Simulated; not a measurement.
**Ga2Se2 bilayer (AA') in a perpendicular field**

Wanted: the out-of-plane response of the Ga2Se2 bilayer (AA'). A positive field points along +c.

Program: an electronic-structure code. Level of theory: plane-wave DFT, PBE-D3(BJ), built-in PAW. Results are calculated unless marked as measured.

**1. Starting point**

The cell holds 8 atoms: 4 Se and 4 Ga. Cell: a = 3.822 Å, b = 3.822 Å, c = 55.438 Å, α = 90.0°, β = 90.0°, γ = 120.0°. Regions: layer 1: Ga2Se2, 4 atoms (2 Se and 2 Ga); layer 2: Ga2Se2, 4 atoms (2 Se and 2 Ga). Vacuum lies along c.

**2. Relaxation**

The starting cell is a guess, so the in-plane lattice and the atoms are relaxed first, with the slab cut off from its images along the normal.

The input, input.yaml:

```yaml
crystal:
  lattice:
    - [3.822, 0.0, 0.0]
    - [-1.911, 3.3099490933, 0.0]
    - [0.0, 0.0, 55.4382099543]
  atoms:
    - { symbol: Se, position: [0.3333333333, 0.6666666667, 0.3896229697] }
    - { symbol: Ga, position: [0.0, 0.0, 0.4088254745] }
    - { symbol: Ga, position: [0.0, 0.0, 0.4528384396] }
    - { symbol: Se, position: [0.3333333333, 0.6666666667, 0.4720409443] }
    - { symbol: Se, position: [0.0, 0.0, 0.5279590557] }
    - { symbol: Ga, position: [0.3333333333, 0.6666666667, 0.5471615604] }
    - { symbol: Ga, position: [0.3333333333, 0.6666666667, 0.5911745255] }
    - { symbol: Se, position: [0.0, 0.0, 0.6103770303] }
  periodic: [true, true, false]
kpoints:
  mp_grid: { grid: [12, 12, 1] }
hamiltonian:
  xc: pbe
  dispersion: d3bj
scf:
  occupations: { method: fermi_dirac, width: 0.05 }
  convergence: { dr2_threshold: 1.0e-09 }
relax:
  f_tol: 0.004
  max_steps: 90
  cell: {}
output:
  write_potential: true
  write_density: true
  volumetric_format: npy
```

Launch:

```bash
dft run input.yaml --threads 4 --pin off --max-ram 8192MiB --backend cpu --events-out ev --progress --plain --runs-dir out
```

Numbers of over 12 decimals in the logs are rounded to 6 here.

What it wrote:

```text
Warning: relax.cell: scf.convergence.dr2_threshold = 1e-9 eV is looser than the 1.61767150102e-10 eV advised for a relaxation that steers and ends on the stress (1e-10 eV for each atom of the cell: 8, times the square of relax.cell.stress_2d_tol = 0.05 N/m over 22.2 Å (the atoms' height at the walk's start and 5 Å past either face), 2.248e-2 GPa, over a crystal's default 0.05). What an SCF threshold leaves in a stress goes as its square root, and in the free energy as the threshold itself, and one threshold admits the most on a small cell: [figures from the program's tests cut] Set scf.convergence.dr2_threshold to 1.61767150102e-10 eV or tighter. [rest of the remark cut]
Engine: dft, aarch64-unknown-linux-gnu
Pseudopotentials: kind: paw
Pseudopotential: Se, paw, valence charge 16, recommended cutoff 420 eV (normal), Se.paw
Pseudopotential: Ga, paw, valence charge 13, recommended cutoff 420 eV (normal), Ga.paw
Functional definition: PBE
  parameter kappa = 0.804
  parameter beta = 0.066725
  exchange = pbe_x(kappa = kappa, mu = beta*pi^2/3)
  correlation = pbe_c(beta = beta)
Crystal: 8 atoms, lattice volume = 701.328 Å³
Basis set: ecut = 420 eV, 13685 PW (Γ), exchange–correlation on 54×54×750 points (8 copies of the dense FFT grid, shifted against one another)
Bands: 70, of which v1, the nominal top of the filled ones, is band 58 counted from 1 (57 counted from 0)
Symmetry: 12 space group operations
Space group: P-3m1 (ITA 164), of the structure as read, at distance tolerance 8.9e-5 Å
k-points: 19 of 144
Non-local potential: Se, projectors of the file, l = 0: 2, l = 1: 2, l = 2: 3, l = 3: 1
Non-local potential: Ga, projectors of the file, l = 0: 2, l = 1: 2, l = 2: 3, l = 3: 1
PAW form: soft (Blöchl's): semilocal exchange-correlation on the pseudo side does not see the compensation charge
PAW one-centre angular grid: Se, 590 points (default); XC on 64 Gauss nodes
PAW one-centre angular grid: Ga, 590 points (default); XC on 64 Gauss nodes
Initial density: superposition of atomic densities (neutral atoms: chi_scale 0, normalization atom), corrected by the library's trained network
Initial wavefunctions: pseudopotential atomic-orbital guess
Functional: x = pbe(κ = 0.804, μ = 0.219515), c = pbe(β = 0.066725)
SCF iter   1: F=—  HF=-37014.960174 eV  |F-HF|=—  |Δ(HF+E_count)|=         —  Δρ=9.08e-4  dr2=8.87e-3  ethr=1.77e-3  ⟨swp⟩=9.7  Hψ=6418  notcnv=0  defer=30
preconditioner: auto → Resta (q_TF=auto, 2.021 Å⁻¹)  ε∞=1.7  [insulator: Δε(μ)=0.937 eV  Ē_g=14.601 eV  σ=0.050 eV  W_gap=1.00  n_scr=112 (ndim 8)  ℏωp=12.2 eV  f_vac=0.717  D(μ)=0.00/eV (n_scr^D=0)  ε∞_Penn≈1.7  vacuum switching on, ρ_ref=1.5e-2 e/Å³]
SCF iter   2: F=—  HF=-37014.960802 eV  |F-HF|=—  |Δ(HF+E_count)|=   6.28e-4  Δρ=4.79e-4  dr2=1.15e-2  ethr=7.64e-6  ⟨swp⟩=4.0  Hψ=3599  notcnv=0  defer=95
SCF iter   3: F=—  HF=-37014.959969 eV  |F-HF|=—  |Δ(HF+E_count)|=   8.33e-4  Δρ=3.19e-4  dr2=2.95e-3  ethr=7.64e-6  ⟨swp⟩=2.0  Hψ=1520  notcnv=0  defer=95
SCF iter   4: F=—  HF=-37014.959963 eV  |F-HF|=—  |Δ(HF+E_count)|=   5.21e-6  Δρ=1.46e-4  dr2=3.29e-4  ethr=2.54e-6  ⟨swp⟩=2.3  Hψ=1406  notcnv=0  defer=95
SCF iter   5: F=—  HF=-37014.959995 eV  |F-HF|=—  |Δ(HF+E_count)|=   3.17e-5  Δρ=5.53e-5  dr2=2.55e-5  ethr=2.84e-7  ⟨swp⟩=2.9  Hψ=1679  notcnv=0  defer=95
SCF iter   6: F=—  HF=-37014.959946 eV  |F-HF|=—  |Δ(HF+E_count)|=   4.86e-5  Δρ=2.14e-5  dr2=2.98e-6  ethr=2.19e-8  ⟨swp⟩=3.2  Hψ=2613  notcnv=0  defer=95
SCF iter   7: F=—  HF=-37014.959928 eV  |F-HF|=—  |Δ(HF+E_count)|=   1.88e-5  Δρ=6.49e-6  dr2=2.78e-7  ethr=2.57e-9  ⟨swp⟩=2.5  Hψ=2442  notcnv=0  defer=107
SCF iter   8: F=—  HF=-37014.959928 eV  |F-HF|=—  |Δ(HF+E_count)|=   4.53e-7  Δρ=2.34e-6  dr2=3.72e-8  ethr=2.40e-10  ⟨swp⟩=2.8  Hψ=2484  notcnv=0  defer=108
SCF iter   9: F=—  HF=-37014.959928 eV  |F-HF|=—  |Δ(HF+E_count)|=   8.06e-8  Δρ=7.10e-7  dr2=3.46e-9  ethr=3.20e-11  ⟨swp⟩=2.9  Hψ=2213  notcnv=0  defer=108
SCF iter  10: F=-37014.959928 eV  HF=-37014.959928 eV  |F-HF|=2.42e-9  |Δ(HF+E_count)|=   1.61e-8  Δρ=2.59e-7  dr2=3.27e-10  ethr=1.00e-12  ⟨swp⟩=10.5  Hψ=9840  notcnv=0
SCF 1 converged in 10 iterations: F = -37014.959928 eV  dr2 = 3.27e-10
  greatest PAW one-centre occupation: 1.000 electrons in one spin orbital (limit 2), on the Se atom at site 4 (counted from 0), in its partial waves of l = 2
relax step   1: F+E_penalty+E_count = -37014.95992819 eV  Δ(F+E_penalty+E_count) = +0.000e0 eV  max|allowed force component| = 6.782e-1 eV/Å  Δτ_max = 0.0000 Å  P = +1.101 N/m  Ω = 701.328 Å³  fix = [c, alpha, beta]  reactions: c +0.000 N/m  (10 SCF iters, accepted)
Crystal: 8 atoms, lattice volume = 679.761 Å³
Basis set: ecut = 420 eV, 13337 PW (Γ), exchange–correlation on 54×54×750 points (8 copies of the dense FFT grid, shifted against one another)
Initial density: handed on by an earlier stage of this run
Initial wavefunctions: those handed on with the density
iter 1 solved again at ethr=1.05e-4 eV; its pass at ethr=3.10e-3 eV (dr2=1.22e-1 eV) is discarded
SCF iter   1: F=—  HF=-37015.104772 eV  |F-HF|=—  |Δ(HF+E_count)|=         —  Δρ=3.90e-3  dr2=1.24e-1  ethr=1.05e-4  ⟨swp⟩=3.8  Hψ=7058  notcnv=0
preconditioner: auto → Resta (q_TF=auto, 2.032 Å⁻¹)  ε∞=1.7  [insulator: Δε(μ)=1.470 eV  Ē_g=14.471 eV  σ=0.050 eV  W_gap=1.00  n_scr=100 (ndim 8)  ℏωp=12.4 eV  f_vac=0.709  D(μ)=0.00/eV (n_scr^D=0)  ε∞_Penn≈1.7  vacuum switching on, ρ_ref=1.5e-2 e/Å³]
SCF iter   2: F=—  HF=-37015.081933 eV  |F-HF|=—  |Δ(HF+E_count)|=   2.28e-2  Δρ=1.84e-3  dr2=4.27e-2  ethr=1.05e-4  ⟨swp⟩=4.2  Hψ=2310  notcnv=0
SCF iter   3: F=—  HF=-37015.080265 eV  |F-HF|=—  |Δ(HF+E_count)|=   1.67e-3  Δρ=1.26e-3  dr2=4.35e-2  ethr=3.68e-5  ⟨swp⟩=4.3  Hψ=2511  notcnv=0  defer=8
SCF iter   4: F=—  HF=-37015.076688 eV  |F-HF|=—  |Δ(HF+E_count)|=   3.58e-3  Δρ=4.93e-4  dr2=1.04e-2  ethr=3.68e-5  ⟨swp⟩=2.7  Hψ=1848  notcnv=0  defer=82
SCF iter   5: F=—  HF=-37015.075789 eV  |F-HF|=—  |Δ(HF+E_count)|=   8.99e-4  Δρ=2.43e-4  dr2=3.35e-4  ethr=9.01e-6  ⟨swp⟩=2.5  Hψ=1704  notcnv=0  defer=82
SCF iter   6: F=—  HF=-37015.075851 eV  |F-HF|=—  |Δ(HF+E_count)|=   6.20e-5  Δρ=4.71e-5  dr2=3.49e-5  ethr=2.89e-7  ⟨swp⟩=3.4  Hψ=2638  notcnv=0  defer=81
SCF iter   7: F=—  HF=-37015.075825 eV  |F-HF|=—  |Δ(HF+E_count)|=   2.61e-5  Δρ=1.63e-5  dr2=2.20e-6  ethr=3.01e-8  ⟨swp⟩=2.6  Hψ=2225  notcnv=0  defer=81
SCF iter   8: F=—  HF=-37015.075806 eV  |F-HF|=—  |Δ(HF+E_count)|=   1.94e-5  Δρ=8.70e-6  dr2=4.27e-7  ethr=1.89e-9  ⟨swp⟩=2.9  Hψ=2760  notcnv=0  defer=82
[...]
SCF iter   5: F=—  HF=-37015.109862 eV  |F-HF|=—  |Δ(HF+E_count)|=   4.30e-4  Δρ=1.56e-4  dr2=1.10e-4  ethr=1.01e-6  ⟨swp⟩=3.1  Hψ=2407  notcnv=0  defer=95
SCF iter   6: F=—  HF=-37015.109893 eV  |F-HF|=—  |Δ(HF+E_count)|=   3.15e-5  Δρ=4.77e-5  dr2=3.41e-5  ethr=9.49e-8  ⟨swp⟩=2.8  Hψ=2480  notcnv=0  defer=95
SCF iter   7: F=—  HF=-37015.109881 eV  |F-HF|=—  |Δ(HF+E_count)|=   1.23e-5  Δρ=1.16e-5  dr2=1.93e-6  ethr=2.94e-8  ⟨swp⟩=3.6  Hψ=2600  notcnv=0  defer=95
SCF iter   8: F=—  HF=-37015.109862 eV  |F-HF|=—  |Δ(HF+E_count)|=   1.93e-5  Δρ=6.25e-6  dr2=3.62e-7  ethr=1.66e-9  ⟨swp⟩=2.9  Hψ=2696  notcnv=0  defer=95
SCF iter   9: F=—  HF=-37015.109862 eV  |F-HF|=—  |Δ(HF+E_count)|=   2.34e-7  Δρ=2.08e-6  dr2=4.05e-8  ethr=3.12e-10  ⟨swp⟩=2.8  Hψ=2527  notcnv=0  defer=95
SCF iter  10: F=—  HF=-37015.109862 eV  |F-HF|=—  |Δ(HF+E_count)|=   1.78e-8  Δρ=9.43e-7  dr2=6.80e-9  ethr=3.50e-11  ⟨swp⟩=3.0  Hψ=2853  notcnv=0  defer=95
SCF iter  11: F=-37015.109862 eV  HF=-37015.109862 eV  |F-HF|=4.73e-10  |Δ(HF+E_count)|=  7.28e-11  Δρ=2.20e-7  dr2=5.51e-10  ethr=1.00e-12  ⟨swp⟩=8.6  Hψ=9933  notcnv=0
SCF 3 converged in 11 iterations: F = -37015.109862 eV  dr2 = 5.51e-10
relax step   3: F+E_penalty+E_count = -37015.10986194 eV  Δ(F+E_penalty+E_count) = -3.406e-2 eV  max|allowed force component| = 8.486e-2 eV/Å  Δτ_max = 0.1927 Å  P = -0.401 N/m  Ω = 684.225 Å³  energy of the carried Pulay correction = +8.847e-4 eV  fix = [c, alpha, beta]  reactions: c -0.000 N/m  (11 SCF iters, accepted)
[...]
relax step   4: F+E_penalty+E_count = -37015.11164098 eV  Δ(F+E_penalty+E_count) = -1.779e-3 eV  max|allowed force component| = 2.784e-2 eV/Å  Δτ_max = 0.0349 Å  P = -0.195 N/m  Ω = 683.816 Å³  energy of the carried Pulay correction = +9.062e-4 eV  fix = [c, alpha, beta]  reactions: c -0.000 N/m  (9 SCF iters, accepted)
[...]
relax step   5: F+E_penalty+E_count = -37015.11207288 eV  Δ(F+E_penalty+E_count) = -4.319e-4 eV  max|allowed force component| = 2.091e-3 eV/Å  Δτ_max = 0.0093 Å  P = -0.041 N/m  Ω = 682.562 Å³  energy of the carried Pulay correction = +9.719e-4 eV  fix = [c, alpha, beta]  reactions: c -0.000 N/m  (8 SCF iters, accepted)
Initial wavefunctions: pseudopotential atomic-orbital guess (no wavefunctions were taken with the density)
iter 1 solved again at ethr=3.66e-7 eV; its pass at ethr=3.10e-3 eV (dr2=4.25e-4 eV) is discarded
SCF iter   1: F=—  HF=-37015.111143 eV  |F-HF|=—  |Δ(HF+E_count)|=         —  Δρ=1.40e-5  dr2=4.10e-7  ethr=3.66e-7  ⟨swp⟩=5.1  Hψ=11175  notcnv=0
eigensolver tolerance schedule: the retry pair's looser diagonalisation over-reported the residual by 1033.79 of it (diagonalisation noise at 0.14 of the residual, at the tolerance the schedule requests for it); recorded, not acted on — ethr = c·dr2/N_el stays at c = 1.0e-1
preconditioner: auto → Resta (q_TF=auto, 2.031 Å⁻¹)  ε∞=1.7  [insulator: Δε(μ)=1.526 eV  Ē_g=14.508 eV  σ=0.050 eV  W_gap=1.00  n_scr=100 (ndim 8)  ℏωp=12.4 eV  f_vac=0.707  D(μ)=0.00/eV (n_scr^D=0)  ε∞_Penn≈1.7  vacuum switching on, ρ_ref=1.5e-2 e/Å³]
SCF iter   2: F=—  HF=-37015.111103 eV  |F-HF|=—  |Δ(HF+E_count)|=   3.97e-5  Δρ=1.37e-5  dr2=5.59e-7  ethr=3.54e-10  ⟨swp⟩=4.1  Hψ=3694  notcnv=0
SCF iter   3: F=—  HF=-37015.111104 eV  |F-HF|=—  |Δ(HF+E_count)|=   1.09e-7  Δρ=2.50e-6  dr2=2.54e-8  ethr=3.54e-10  ⟨swp⟩=2.0  Hψ=2052  notcnv=0
SCF iter   4: F=—  HF=-37015.111103 eV  |F-HF|=—  |Δ(HF+E_count)|=   2.08e-8  Δρ=8.33e-7  dr2=2.09e-8  ethr=2.19e-11  ⟨swp⟩=3.0  Hψ=2674  notcnv=0
SCF iter   5: F=-37015.111103 eV  HF=-37015.111103 eV  |F-HF|=5.02e-10  |Δ(HF+E_count)|=   4.10e-9  Δρ=2.61e-7  dr2=5.70e-10  ethr=1.00e-12  ⟨swp⟩=12.9  Hψ=10563  notcnv=0
SCF 6 converged in 5 iterations: F = -37015.111103 eV  dr2 = 5.70e-10
relax step   6: F+E_penalty+E_count = -37015.11110349 eV  Δ(F+E_penalty+E_count) = +9.694e-4 eV  max|allowed force component| = 2.135e-3 eV/Å  Δτ_max = 0.0000 Å  P = -0.040 N/m  Ω = 682.562 Å³  fix = [c, alpha, beta]  reactions: c -0.000 N/m  stress off target by 4.01e-2 N/m on what of the cell is left free  SCF on the basis re-selected at this cell (its energy is not comparable with the rows above)  (5 SCF iters)
basis re-selected at this cell: Δ(F+E_penalty+E_count) = +9.694e-4 eV, ΔP = +0.001 N/m vs the last step (what re-selecting the basis moved, of the pressure what is left beyond the Pulay correction that the steps carried, after the strain that the cell walked since its last selection, with what the two solves' SCF thresholds leave and, on support functions, any second-order correction that the steps lacked; it is no m [...]
SCF converged after 5 iterations
Free energy (F): -37015.111103 eV
Harris-Foulkes:  -37015.111103 eV  (|F-HF|=5.02e-10)
Internal energy: -37015.111103 eV  (E = F + TS)
E sigma→0 (E₀):  -37015.111103 eV
Entropy (-TS):   -0.000000 eV (-0.000 meV/atom)
Fermi energy:    -4.650649 eV
--- Per-component energies (eV) ---
  E_band       = -3296.338908
  E_kinetic    = 935.136708
  E_local      = -878957.920957  (includes V_loc(G=0)·N_el)
  E_nonlocal   = -684.545971
  E_hartree    = 438401.007490
  E_xc         = -692.379789
  E_vxc        = -623.327206  (∫ρ·V_xc dr)
  E_paw        = -15599.688290  (= ΣΔE_a)
  E_vpaw       = -767.681351  (= ΣTr[D̂ρ^β])
  E_aug_tail   = -0.002787  (compensation charges beyond the density's cutoff)
  E_ewald      = 419585.318573
  E_disp       = -2.036082  (pairwise vdW)
  E_smearing   = -0.000000  (= −TS)
  E_closure    = -0.000000  (closes the sum)
  Σ components = -37015.111103   (vs F -37015.111103, Δ=0.00e0)
--- Forces (eV/Å), atoms counted from 1 ---
  atom   1  Se     0.00000000    -0.00000000     0.00109789
  atom   2  Ga     0.00000000     0.00000000     0.00213511
  atom   3  Ga    -0.00000000     0.00000000    -0.00121831
  atom   4  Se    -0.00000000    -0.00000000    -0.00034251
  atom   5  Se     0.00000000     0.00000000     0.00034251
  atom   6  Ga    -0.00000000    -0.00000000     0.00121831
  atom   7  Ga     0.00000000    -0.00000000    -0.00213511
  atom   8  Se    -0.00000000     0.00000000    -0.00109789
  max |Σ_I F_I| component: 9.25e-18 eV/Å
--- 2D stress c σ (N/m, compression-positive) ---
       -0.040116      -0.000000      -0.000000
        0.000000      -0.040116      -0.000000
       -0.000000      -0.000000      -0.000000
  P = ½ c Tr σ = -0.0401 N/m
--- Band table (eV; the first three rows and the last of 19) ---
  k-point 0: bands = [... 54 lower, -6.2658, -6.2172, -6.2172, -5.5182, -3.9427, -3.3995, -2.8425, -2.7831, ... 8 higher]
  k-point 1: bands = [... 54 lower, -6.3733, -6.3174, -6.0751, -5.4686, -3.4268, -3.0284, -2.4126, -2.3461, ... 8 higher]
  k-point 2: bands = [... 54 lower, -6.6402, -6.5709, -6.0164, -5.5563, -2.7879, -2.6460, -2.5019, -2.3150, ... 8 higher]
  k-point 18: bands = [... 54 lower, -7.4580, -7.4580, -7.1206, -7.1206, -3.4126, -3.1026, -2.4802, -2.4802, ... 8 higher]
  the weakly bound empty levels are not read free of the cell's end (no_gap_told)
--- Relaxed structure (5 steps of the walk, 5 accepted, 1 SCFs on fresh bases) ---
  F+E_penalty+E_count = -37015.11110349 eV   max|allowed force component| = 2.135e-3 eV/Å   (the final SCF, on the basis selected at the relaxed cell)
  cell:  # Å, volume = 682.5618 Å³
    - [3.770518, 0.0, 0]
    - [-1.885259, 3.265365, 0]
    - [0, 0, 55.4382099543]
  atoms:
    - { symbol: Se, position: [0.333333, 0.666667, 0.384538] }
    - { symbol: Ga, position: [9.251858539620023e-18, -5.088522196306341e-17, 0.405841] }
    - { symbol: Ga, position: [9.251858539620026e-18, -5.0885221963063406e-17, 0.449950] }
    - { symbol: Se, position: [0.333333, 0.666667, 0.471211] }
    - { symbol: Se, position: [9.251858539620026e-18, -5.0885221963063406e-17, 0.528789] }
    - { symbol: Ga, position: [0.333333, 0.666667, 0.550050] }
    - { symbol: Ga, position: [0.333333, 0.666667, 0.594159] }
    - { symbol: Se, position: [9.251858539620032e-18, -5.0885221963063393e-17, 0.615462] }
```

Wall time 1.8 min (4 threads of Arm Neoverse V1, shared host); peak memory 1.9 GiB; 7.2 min of CPU time.

Relaxation path:

```csv
step,energy less that of the first step (eV),largest force component (eV/Å),volume (Å³)
1,0.0000,0.6782,701.33
2,-0.1159,0.3516,679.76
3,-0.1499,0.0849,684.23
4,-0.1517,0.0278,683.82
5,-0.1521,0.0021,682.56
6*,-0.1512,0.0021,682.56
```

Relaxation steps marked * repeat the geometry before them on a plane-wave basis chosen anew for their cell, so energy and pressure can jump there.

The run keeps the 12 symmetry operations that it works with, so distortions that break them were not tested.

```csv
cell as run,before,after,change
a (Å),3.822,3.771,-1.3 %
b (Å),3.822,3.771,-1.3 %
```

The atoms that moved most (Å, along periodic axes as changes of fractional coordinates times the final cell, across vacuum about the mean position):

```csv
atom,dx,dy,dz,length
Se8,0.000,0.000,0.282,0.282
Se1,0.000,0.000,-0.282,0.282
Ga2,0.000,0.000,-0.165,0.165
Ga7,0.000,0.000,0.165,0.165
Ga3,0.000,0.000,-0.160,0.160
Ga6,0.000,0.000,0.160,0.160
Se4,0.000,0.000,-0.046,0.046
Se5,0.000,0.000,0.046,0.046
```

The lattice constant a goes from 3.822 to 3.771 Å.

[end of part 1 of 3]

[Logs are printed without paths, hosts, clocks, repeated set-up lines and the standing remarks that a program may print on its own settings, such as how far it seeks lower states.]

[Hosts, paths, dates, database ids (printed as entryN), source tags and the programs' standing remarks are cut or masked in the printed files.]

[Maps of the electrostatic potential energy from the program leave out the sawtooth potential of an applied field or a dipole correction, so their vacuum need not be flat; planar profiles and work functions include it.]
